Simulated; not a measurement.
**BaVSiH, from a guessed structure to a relaxed one**

This structure for BaVSiH is made up. Its elements were placed in a known structure type with a cell scaled to their sizes. What cell does the guess relax to, and how far off was it?

Calculated with an electronic-structure code; DFT, PBE, plane-wave PAW, files of the set soft_1, scalar-relativistic, ferromagnetic start, cell and ions relaxed at zero pressure; PAW set soft_1, in the first sound run; inputs show where later runs differ.

## Step 1: Set-up

Symmetry: P3m1, No. 156, trigonal system. The conventional cell has a = 4.224 Å, b = 4.224 Å, c = 4.999 Å, α = 90.00°, β = 90.00°, γ = 120.00°. Nearest to Ba lie 3 H at 2.53 Å and 3 Si at 3.29 Å. Nearest to V lie 1 H at 1.64 Å and 3 Si at 2.48 Å. Si has 3 V at 2.48 Å and 3 H at 3.23 Å and 3 Ba at 3.29 Å nearest. H has 1 V at 1.64 Å and 3 Ba at 2.53 Å nearest. Farther neighbours are not listed.

## Step 2: Relaxation of the guess

The guessed cell has no reason to be at equilibrium. It is relaxed with the atoms, within the space group of the guess.

File input.yaml:

```yaml
crystal:
  lattice:
    - [4.224, 0.0, 0.0]
    - [-2.112, 3.658091306, 0.0]
    - [0.0, 0.0, 4.999]
  atoms:
    - { symbol: Ba, position: [0.0, 0.0, 0.0041] }
    - { symbol: V, position: [0.666666667, 0.333333333, 0.5421], spin: 2.0 }
    - { symbol: Si, position: [0.333333333, 0.666666667, 0.4472] }
    - { symbol: H, position: [0.666666667, 0.333333333, 0.8709] }
magnetization:
  spin_polarized: true
kpoints:
  mp_grid: { grid: [7, 7, 6] }
scf:
  occupations: { method: fermi_dirac, width: 0.05 }
hamiltonian:
  xc: pbe
  pseudopotentials: { kind: paw, paw: { folder: soft_1 } }
relax:
  f_tol: 0.015
  max_steps: 70
  cell: {}
output:
  forces: true
  stress: true
```

Run with:

```console
$ dft run input.yaml --threads 4 --pin off --max-ram 8192MiB --backend cpu --events-out ev --progress --plain --runs-dir out
```

Numbers of over 12 decimals in the logs are rounded to 6 here.

Output:

```text
Engine: dft, aarch64-unknown-linux-gnu
Pseudopotentials: kind: paw
Pseudopotential: Ba, paw, valence charge 10, recommended cutoff 420 eV (normal), soft_1/Ba.paw
Pseudopotential: V, paw, valence charge 13, recommended cutoff 420 eV (normal), soft_1/V.paw
Pseudopotential: Si, paw, valence charge 4, recommended cutoff 420 eV (normal), soft_1/Si.paw
Pseudopotential: H, paw, valence charge 1, recommended cutoff 420 eV (normal), soft_1/H.paw
Functional definition: PBE
  parameter kappa = 0.804
  parameter beta = 0.066725
  exchange = pbe_x(kappa = kappa, mu = beta*pi^2/3)
  correlation = pbe_c(beta = beta)
Crystal: 4 atoms, lattice volume = 77.243 Å³
Basis set: ecut = 420 eV, 1487 PW (Γ), exchange–correlation on 60×60×72 points (8 copies of the dense FFT grid, shifted against one another)
Bands: 19, of which v1, the nominal top of the filled ones, is band 14 counted from 1 (13 counted from 0)
Symmetry: 6 space group operations
Space group: P3m1 (ITA 156), of the structure as read, at distance tolerance 4.3e-5 Å
Magnetic group: BNS 156.49 (UNI 1279), of the structure as read, at distance tolerance 4.3e-5 Å
k-points: 40 of 294 (time reversal used)
Non-local potential: Ba, projectors of the file, l = 0: 3, l = 1: 2, l = 2: 2, l = 3: 2
Non-local potential: V, projectors of the file, l = 0: 3, l = 1: 2, l = 2: 3, l = 3: 1
Non-local potential: Si, projectors of the file, l = 0: 2, l = 1: 2, l = 2: 1
Non-local potential: H, projectors of the file, l = 0: 2, l = 1: 1
PAW form: soft (Blöchl's): semilocal exchange-correlation on the pseudo side does not see the compensation charge
PAW one-centre angular grid: Ba, 194 points (default); XC on 64 Gauss nodes
PAW one-centre angular grid: V, 590 points (default); XC on 64 Gauss nodes
PAW one-centre angular grid: Si, 110 points (default); XC on 64 Gauss nodes
PAW one-centre angular grid: H, 110 points (default); XC on 64 Gauss nodes
Initial density: superposition of atomic densities (chi_scale 0.1, normalization cell, long waves kept (reshape's long-wave potential 0.03 eV rms))
Starting moments: Σ|m| = 2 μB on 1 of 4 sites
Initial wavefunctions: pseudopotential atomic-orbital guess
Functional: x = pbe(κ = 0.804, μ = 0.219515), c = pbe(β = 0.066725)
SCF iter   1: F=—  HF=-9515.644431 eV  |F-HF|=—  |Δ(HF+E_count)|=         —  Δρ=5.67e-2 (↑5.67e-2 ↓3.17e-2)  dr2=7.07e0  dr2_m=2.00e-1  M=1.991 μB ∫|m|=2.127 μB  β_m=0.30  ethr=3.10e-3  ⟨swp⟩=7.0  Hψ=8545  notcnv=0
Mixer restart at iter 1: flushing history
preconditioner: auto → Kerker (q_TF=auto, 2.304 Å⁻¹)  [metal: Δε(μ)=0.108 eV  Ē_g=8.405 eV  σ=0.050 eV  W_gap=0.46  n_scr=20 (ndim 8)  ℏωp=17.9 eV  f_vac=0.000  D(μ)=1.15/eV (n_scr^D=2)]
spin=Collinear: Kerker preconditioning applied to the charge; magnetization (m = ρ↑ − ρ↓) channel mixes plain (no charge-response kernel on spin).
SCF iter   2: F=—  HF=-9513.954825 eV  |F-HF|=—  |Δ(HF+E_count)|=    1.69e0  Δρ=2.19e-2 (↑2.19e-2 ↓1.91e-2)  dr2=1.46e0  dr2_m=2.94e-2  M=1.997 μB ∫|m|=2.194 μB  β_m=0.39  ethr=3.10e-3  ⟨swp⟩=3.0  Hψ=4348  notcnv=0
SCF iter   3: F=—  HF=-9513.547111 eV  |F-HF|=—  |Δ(HF+E_count)|=   4.08e-1  Δρ=1.28e-2 (↑1.28e-2 ↓9.54e-3)  dr2=2.81e-1  dr2_m=2.01e-2  M=1.999 μB ∫|m|=2.290 μB  β_m=0.69  ethr=3.10e-3  ⟨swp⟩=2.5  Hψ=2781  notcnv=0
SCF iter   4: F=—  HF=-9513.969209 eV  |F-HF|=—  |Δ(HF+E_count)|=         —  Δρ=5.88e-3 (↑5.88e-3 ↓2.54e-3)  dr2=7.26e-2  dr2_m=6.12e-3  M=2.000 μB ∫|m|=2.446 μB  β_m=0.69  ethr=1.00e-3  ⟨swp⟩=2.9  Hψ=3656  notcnv=0
Mixer restart at iter 4: flushing history
SCF iter   5: F=—  HF=-9513.990897 eV  |F-HF|=—  |Δ(HF+E_count)|=   2.17e-2  Δρ=2.00e-3 (↑2.00e-3 ↓1.62e-3)  dr2=1.78e-2  dr2_m=4.23e-4  M=2.000 μB ∫|m|=2.470 μB  β_m=0.85  ethr=2.59e-4  ⟨swp⟩=2.5  Hψ=2485  notcnv=0
SCF iter   6: F=—  HF=-9513.989564 eV  |F-HF|=—  |Δ(HF+E_count)|=   1.33e-3  Δρ=1.37e-3 (↑1.37e-3 ↓6.87e-4)  dr2=5.42e-3  dr2_m=1.84e-4  M=2.000 μB ∫|m|=2.496 μB  β_m=0.81  ethr=6.36e-5  ⟨swp⟩=2.0  Hψ=2384  notcnv=0
SCF iter   7: F=—  HF=-9513.988402 eV  |F-HF|=—  |Δ(HF+E_count)|=   1.16e-3  Δρ=1.30e-3 (↑1.30e-3 ↓4.36e-4)  dr2=2.69e-3  dr2_m=1.62e-4  M=2.000 μB ∫|m|=2.496 μB  β_m=0.91  ethr=1.94e-5  ⟨swp⟩=2.8  Hψ=2856  notcnv=0
SCF iter   8: F=—  HF=-9513.989308 eV  |F-HF|=—  |Δ(HF+E_count)|=   9.05e-4  Δρ=3.09e-4 (↑3.09e-4 ↓1.44e-4)  dr2=1.59e-4  dr2_m=1.20e-5  M=2.000 μB ∫|m|=2.498 μB  β_m=0.95  ethr=9.60e-6  ⟨swp⟩=2.0  Hψ=1990  notcnv=0
SCF iter   9: F=—  HF=-9513.989371 eV  |F-HF|=—  |Δ(HF+E_count)|=   6.37e-5  Δρ=6.19e-5 (↑6.03e-5 ↓6.19e-5)  dr2=3.07e-5  dr2_m=1.71e-7  M=2.000 μB ∫|m|=2.498 μB  β_m=0.98  ethr=5.69e-7  ⟨swp⟩=2.2  Hψ=2226  notcnv=0
SCF iter  10: F=—  HF=-9513.989405 eV  |F-HF|=—  |Δ(HF+E_count)|=   3.41e-5  Δρ=2.53e-5 (↑2.52e-5 ↓2.53e-5)  dr2=4.96e-6  dr2_m=1.28e-8  M=2.000 μB ∫|m|=2.498 μB  β_m=0.99  ethr=1.10e-7  ⟨swp⟩=2.2  Hψ=1899  notcnv=0
SCF iter  11: F=—  HF=-9513.989406 eV  |F-HF|=—  |Δ(HF+E_count)|=   4.31e-7  Δρ=6.70e-6 (↑6.03e-6 ↓6.70e-6)  dr2=2.11e-7  dr2_m=8.60e-10  M=2.000 μB ∫|m|=2.498 μB  β_m=0.95  ethr=1.77e-8  ⟨swp⟩=2.7  Hψ=2312  notcnv=0
SCF iter  12: F=-9513.989406 eV  HF=-9513.989406 eV  |F-HF|=6.22e-9  |Δ(HF+E_count)|=   6.08e-9  Δρ=2.46e-6 (↑2.46e-6 ↓2.22e-6)  dr2=2.21e-8  dr2_m=5.95e-10  M=2.000 μB ∫|m|=2.498 μB  ethr=3.57e-10  ⟨swp⟩=2.1  Hψ=5516  notcnv=0
SCF 1 converged in 12 iterations: F = -9513.989406 eV  dr2 = 2.21e-8
  greatest PAW one-centre occupation: 1.000 electrons in one spin orbital (limit 2), on the V atom at site 1 (counted from 0), in its partial waves of l = 0
relax step   1: F+E_penalty+E_count = -9513.98940584 eV  Δ(F+E_penalty+E_count) = +0.000e0 eV  max|allowed force component| = 1.542e0 eV/Å  Δτ_max = 0.0000 Å  P = +6.702 GPa  Ω = 77.243 Å³  (12 SCF iters, dr2 threshold 1.00e-7 eV, accepted)
Crystal: 4 atoms, lattice volume = 85.428 Å³
Basis set: ecut = 420 eV, 1691 PW (Γ), exchange–correlation on 60×60×72 points (8 copies of the dense FFT grid, shifted against one another)
Initial density: handed on by an earlier stage of this run
Starting moments: Σ|m| = 2 μB on 1 of 4 sites; this step starts from the density that it was given
Initial wavefunctions: those handed on with the density
iter 1 solved again at ethr=1.37e-3 eV; its pass at ethr=3.10e-3 eV (dr2=3.83e-1 eV) is discarded
SCF iter   1: F=—  HF=-9514.312271 eV  |F-HF|=—  |Δ(HF+E_count)|=         —  Δρ=1.16e-2 (↑1.16e-2 ↓6.41e-3)  dr2=3.81e-1  dr2_m=3.21e-2  M=2.000 μB ∫|m|=2.642 μB  β_m=0.30  ethr=1.37e-3  ⟨swp⟩=1.0  Hψ=10296  notcnv=0
[...]
relax step   4: F+E_penalty+E_count = -9514.27291602 eV  Δ(F+E_penalty+E_count) = -1.677e-2 eV  max|allowed force component| = 6.811e-2 eV/Å  Δτ_max = 0.0636 Å  P = -0.154 GPa  Ω = 85.645 Å³  energy of the carried Pulay correction = -2.916e-3 eV  (13 SCF iters, accepted)
[...]
relax step   5: F+E_penalty+E_count = -9514.27341835 eV  Δ(F+E_penalty+E_count) = -5.023e-4 eV  max|allowed force component| = 3.220e-2 eV/Å  Δτ_max = 0.0048 Å  P = +0.116 GPa  Ω = 85.130 Å³  energy of the carried Pulay correction = -2.746e-3 eV  (9 SCF iters, dr2 threshold 2.90e-7 eV, accepted)
[...]
relax step   6: F+E_penalty+E_count = -9514.27363973 eV  Δ(F+E_penalty+E_count) = -2.214e-4 eV  max|allowed force component| = 1.806e-2 eV/Å  Δτ_max = 0.0062 Å  P = +0.041 GPa  Ω = 85.243 Å³  energy of the carried Pulay correction = -2.783e-3 eV  (8 SCF iters, dr2 threshold 6.48e-8 eV, accepted)
[...]
relax step   7: F+E_penalty+E_count = -9514.27365857 eV  Δ(F+E_penalty+E_count) = -1.884e-5 eV  max|allowed force component| = 5.288e-3 eV/Å  Δτ_max = 0.0026 Å  P = +0.001 GPa  Ω = 85.290 Å³  energy of the carried Pulay correction = -2.799e-3 eV  (8 SCF iters, dr2 threshold 2.04e-8 eV, accepted)
Initial wavefunctions: pseudopotential atomic-orbital guess (no wavefunctions were taken with the density)
iter 1 solved again at ethr=3.49e-7 eV; its pass at ethr=3.10e-3 eV (dr2=9.77e-5 eV) is discarded
SCF iter   1: F=—  HF=-9514.272061 eV  |F-HF|=—  |Δ(HF+E_count)|=         —  Δρ=4.41e-4 (↑4.41e-4 ↓3.11e-4)  dr2=1.49e-5  dr2_m=5.14e-6  M=2.000 μB ∫|m|=2.622 μB  β_m=0.65  ethr=3.49e-7  ⟨swp⟩=3.0  Hψ=12423  notcnv=0
preconditioner: auto → none  [metal: Δε(μ)=0.057 eV  Ē_g=7.814 eV  σ=0.050 eV  W_gap=0.27  n_scr=8 (ndim 8)  ℏωp=17.1 eV  f_vac=0.000  D(μ)=0.99/eV (n_scr^D=2)]
SCF iter   2: F=—  HF=-9514.276420 eV  |F-HF|=—  |Δ(HF+E_count)|=   4.36e-3  Δρ=1.60e-4 (↑1.60e-4 ↓1.09e-4)  dr2=6.11e-6  dr2_m=8.51e-7  M=2.000 μB ∫|m|=2.622 μB  β_m=0.50  ethr=5.34e-8  ⟨swp⟩=2.0  Hψ=2221  notcnv=0
SCF iter   3: F=—  HF=-9514.276826 eV  |F-HF|=—  |Δ(HF+E_count)|=   4.06e-4  Δρ=9.17e-5 (↑9.17e-5 ↓6.43e-5)  dr2=1.06e-6  dr2_m=2.25e-7  M=2.000 μB ∫|m|=2.622 μB  β_m=0.50  ethr=2.18e-8  ⟨swp⟩=2.0  Hψ=2585  notcnv=0
SCF iter   4: F=—  HF=-9514.277033 eV  |F-HF|=—  |Δ(HF+E_count)|=   2.07e-4  Δρ=1.22e-5 (↑1.22e-5 ↓7.77e-6)  dr2=9.40e-8  dr2_m=1.38e-8  M=2.000 μB ∫|m|=2.622 μB  β_m=0.50  ethr=3.79e-9  ⟨swp⟩=2.7  Hψ=2514  notcnv=0
SCF iter   5: F=—  HF=-9514.277036 eV  |F-HF|=—  |Δ(HF+E_count)|=   2.69e-6  Δρ=4.11e-6 (↑4.11e-6 ↓2.09e-6)  dr2=2.06e-8  dr2_m=4.02e-9  M=2.000 μB ∫|m|=2.622 μB  β_m=0.56  ethr=3.36e-10  ⟨swp⟩=2.0  Hψ=2004  notcnv=0
SCF iter   6: F=—  HF=-9514.277036 eV  |F-HF|=—  |Δ(HF+E_count)|=   1.68e-7  Δρ=2.59e-6 (↑2.59e-6 ↓7.45e-7)  dr2=9.32e-9  dr2_m=1.48e-9  M=2.000 μB ∫|m|=2.622 μB  β_m=0.75  ethr=7.34e-11  ⟨swp⟩=2.0  Hψ=1972  notcnv=0
SCF iter   7: F=—  HF=-9514.277036 eV  |F-HF|=—  |Δ(HF+E_count)|=   6.06e-8  Δρ=8.98e-7 (↑8.98e-7 ↓3.56e-7)  dr2=3.35e-9  dr2_m=1.15e-10  M=2.000 μB ∫|m|=2.622 μB  β_m=0.63  ethr=3.33e-11  ⟨swp⟩=2.0  Hψ=2585  notcnv=0
SCF iter   8: F=—  HF=-9514.277100 eV  |F-HF|=—  |Δ(HF+E_count)|=   6.37e-5  Δρ=1.14e-6 (↑1.13e-6 ↓1.14e-6)  dr2=2.65e-9  dr2_m=5.03e-10  M=2.000 μB ∫|m|=2.622 μB  β_m=0.81  ethr=1.20e-11  ⟨swp⟩=3.0  Hψ=2965  notcnv=0
SCF iter   9: F=—  HF=-9514.277100 eV  |F-HF|=—  |Δ(HF+E_count)|=   3.88e-9  Δρ=1.00e-6 (↑1.00e-6 ↓8.98e-7)  dr2=1.63e-9  dr2_m=3.86e-10  M=2.000 μB ∫|m|=2.622 μB  β_m=0.91  ethr=9.45e-12  ⟨swp⟩=1.9  Hψ=1682  notcnv=0
SCF iter  10: F=—  HF=-9514.277100 eV  |F-HF|=—  |Δ(HF+E_count)|=   6.98e-9  Δρ=4.99e-7 (↑4.10e-7 ↓4.99e-7)  dr2=3.69e-10  dr2_m=8.65e-11  M=2.000 μB ∫|m|=2.622 μB  β_m=0.91  ethr=5.80e-12  ⟨swp⟩=2.0  Hψ=2439  notcnv=0
SCF iter  11: F=—  HF=-9514.277100 eV  |F-HF|=—  |Δ(HF+E_count)|=   1.23e-9  Δρ=2.39e-7 (↑1.80e-7 ↓2.39e-7)  dr2=6.94e-11  dr2_m=1.95e-11  M=2.000 μB ∫|m|=2.622 μB  β_m=0.90  ethr=1.32e-12  ⟨swp⟩=2.0  Hψ=2228  notcnv=0
SCF iter  12: F=—  HF=-9514.277100 eV  |F-HF|=—  |Δ(HF+E_count)|=  2.66e-10  Δρ=1.48e-7 (↑1.48e-7 ↓1.44e-7)  dr2=3.76e-11  dr2_m=9.47e-12  M=2.000 μB ∫|m|=2.622 μB  β_m=0.94  ethr=1.00e-12  ⟨swp⟩=2.0  Hψ=1924  notcnv=0
SCF iter  13: F=-9514.277100 eV  HF=-9514.277100 eV  |F-HF|=3.64e-12  |Δ(HF+E_count)|=  1.47e-10  Δρ=4.59e-8 (↑4.59e-8 ↓3.76e-8)  dr2=6.90e-12  dr2_m=2.40e-13  M=2.000 μB ∫|m|=2.622 μB  ethr=1.00e-12  ⟨swp⟩=2.8  Hψ=5065  notcnv=0
SCF 8 converged in 13 iterations: F = -9514.277100 eV  dr2 = 6.90e-12
relax step   8: F+E_penalty+E_count = -9514.27709960 eV  Δ(F+E_penalty+E_count) = -3.441e-3 eV  max|allowed force component| = 6.277e-3 eV/Å  Δτ_max = 0.0000 Å  P = +0.029 GPa  Ω = 85.290 Å³  stress off target by 4.10e-2 GPa  SCF on the basis re-selected at this cell (its energy is not comparable with the rows above)  (13 SCF iters)
basis re-selected at this cell: Δ(F+E_penalty+E_count) = -3.441e-3 eV, ΔP = +0.028 GPa vs the last step (what re-selecting the basis moved, of the pressure what is left beyond the Pulay correction that the steps carried, after the strain that the cell walked since its last selection, with what the two solves' SCF thresholds leave and, on support functions, any second-order correction that the steps lacked; it is no m [...]
SCF converged after 13 iterations
Magnetization: 2.0000 μB (15.0000 up, 13.0000 down)
Absolute magnetization: 2.6229 μB (∫|ρ↑−ρ↓|, with the PAW one-centre terms)
Spin contamination: 0.1441 ħ² per cell (⟨S²⟩ above its minimum at these occupations)
Per-site moments (μB) at R_I (Å): [(0.00980937, 1.075515), (1.314430, 0.728973), (-0.130422, 1.040062), (-0.00997449, 0.728973)]
Free energy (F): -9514.277100 eV
Harris-Foulkes:  -9514.277100 eV  (|F-HF|=3.64e-12)
Internal energy: -9514.267911 eV  (E = F + TS)
E sigma→0 (E₀):  -9514.272505 eV
Entropy (-TS):   -0.009189 eV (-2.297 meV/atom)
Fermi energy:    8.231804 eV
--- Per-component energies (eV) ---
  E_band       = -285.554826
  E_kinetic    = 506.779186
  E_local      = -2021.399860  (includes V_loc(G=0)·N_el)
  E_nonlocal   = 200.713864
  E_hartree    = 808.625034
  E_xc         = -376.913644
  E_vxc        = -330.584589  (∫ρ·V_xc dr)
  E_paw        = -6834.297524  (= ΣΔE_a)
  E_vpaw       = -258.313483  (= ΣTr[D̂ρ^β])
  E_aug_tail   = 0.000112  (compensation charges beyond the density's cutoff)
  E_ewald      = -1797.775080
  E_smearing   = -0.009189  (= −TS)
  E_closure    = 0.000000  (closes the sum)
  Σ components = -9514.277100   (vs F -9514.277100, Δ=0.00e0)
--- Forces (eV/Å), atoms counted from 1 ---
  atom   1  Ba    -0.00000000     0.00000000     0.00133299
  atom   2  V      0.00000000     0.00000000    -0.00627696
  atom   3  Si    -0.00000000     0.00000000     0.00145882
  atom   4  H     -0.00000000     0.00000000     0.00348462
  max |Σ_I F_I| component: 5.32e-7 eV/Å
--- Stress (GPa, compression-positive) ---
        0.023270       0.000000      -0.000000
        0.000000       0.023270      -0.000000
       -0.000000      -0.000000       0.041038
  P = ⅓ Tr σ = 0.0292 GPa (0.292 kbar)
--- Relaxed structure (7 steps of the walk, 6 accepted, 1 SCFs on fresh bases) ---
  F+E_penalty+E_count = -9514.27709960 eV   max|allowed force component| = 6.277e-3 eV/Å   (the final SCF, on the basis selected at the relaxed cell)
  cell:  # Å, volume = 85.2905 Å³
    - [4.351137, 0, 3.8280579087155604e-17]
    - [-2.175568, 3.768195, -1.9140289543577802e-17]
    - [4.5304122832823905e-17, 0, 5.201930]
  atoms:
    - { symbol: Ba, position: [-1.0338383084955822e-17, -2.775557561562891e-17, -0.00306145] }
    - { symbol: V, position: [0.666667, 0.333333, 0.523028] }
    - { symbol: Si, position: [0.333333, 0.666667, 0.481585] }
    - { symbol: H, position: [0.666667, 0.333333, 0.862749] }
```

It took 34 s on 4 threads of Arm Neoverse V1, shared host; peak memory 0.59 GiB.

The steps of the relaxation:

```tsv
step	energy less that of the first step (eV)	largest force component (eV/Å)	pressure (GPa)	volume (Å³)
1	0.0000	1.5421	6.70	77.24
2	-0.2667	0.4435	0.34	85.43
3	-0.2575	0.3978	-0.78	86.44
4	-0.2835	0.0681	-0.15	85.65
5	-0.2840	0.0322	0.12	85.13
6	-0.2842	0.0181	0.04	85.24
7	-0.2843	0.0053	0.00	85.29
8*	-0.2877	0.0063	0.03	85.29
```

Relaxation steps marked * repeat the geometry before them on a plane-wave basis chosen anew for their cell, so energy and pressure can jump there. Relaxation step 3 was tried and not accepted.

The run keeps the 6 symmetry operations that it works with, so distortions that break them were not tested.

```tsv
conventional cell, symmetrised	before	after	change
a (Å)	4.224	4.351	+3.0 %
b (Å)	4.224	4.351	+3.0 %
c (Å)	4.999	5.202	+4.1 %
volume (Å³/atom)	19.31	21.32	+10.4 %
```

The atoms that moved most (Å, as changes of fractional coordinates times the final cell):

```tsv
atom	dx	dy	dz	length
Si3	0.000	0.000	0.179	0.179
V2	0.000	0.000	-0.099	0.099
H4	0.000	0.000	-0.042	0.042
Ba1	0.000	0.000	-0.037	0.037
```

Final coordinates:

```cif
data_structure
_symmetry_space_group_name_H-M 'P 1'
_symmetry_Int_Tables_number 1
_cell_length_a 4.3511
_cell_length_b 4.3511
_cell_length_c 5.2019
_cell_angle_alpha 90.000
_cell_angle_beta 90.000
_cell_angle_gamma 120.000
_cell_volume 85.29
loop_
_atom_site_label
_atom_site_type_symbol
_atom_site_fract_x
_atom_site_fract_y
_atom_site_fract_z
_atom_site_occupancy
Ba1 Ba 0.00000 0.00000 0.99694 1
V2 V 0.66667 0.33333 0.52303 1
Si3 Si 0.33333 0.66667 0.48159 1
H4 H 0.66667 0.33333 0.86275 1
```

Numbers from this step:

- free energy: -9514.2771 eV
- energy at zero smearing: -9514.2725 eV
- smearing term TS: 0.009189 eV
- Fermi energy: 8.232 eV
- gap by band count: 0.02464 eV
- magnetization: 2.000 μB
- absolute magnetization: 2.623 μB
- site moments: 0.009809, 1.314, -0.1304, -0.009974 μB
- electrons: 28
- symmetry operations: 6
- pressure: 0.02919 GPa

Site moment by atom:

```tsv
atom	site moment (μB)
Ba1	0.01
V2	1.31
Si3	-0.13
H4	-0.01
```

Shortest distances by pair of elements, guess and relaxed (not always the same contact):

```tsv
pair	guess (Å)	relaxed (Å)
H–V	1.644	1.767
Si–V	2.484	2.521
Ba–H	2.528	2.607
H–Si	3.230	3.200
Ba–V	3.359	3.520
```

The relaxation ends with a largest force component of 0.0063 eV/Å and a pressure of 0.03 GPa.

[end of part 1 of 2]

[Logs are printed without paths, hosts, clocks, repeated set-up lines and the standing remarks that a program may print on its own settings, such as how far it seeks lower states.]

[Hosts, paths, dates, database ids (printed as entryN), source tags and the programs' standing remarks are cut or masked in the printed files.]
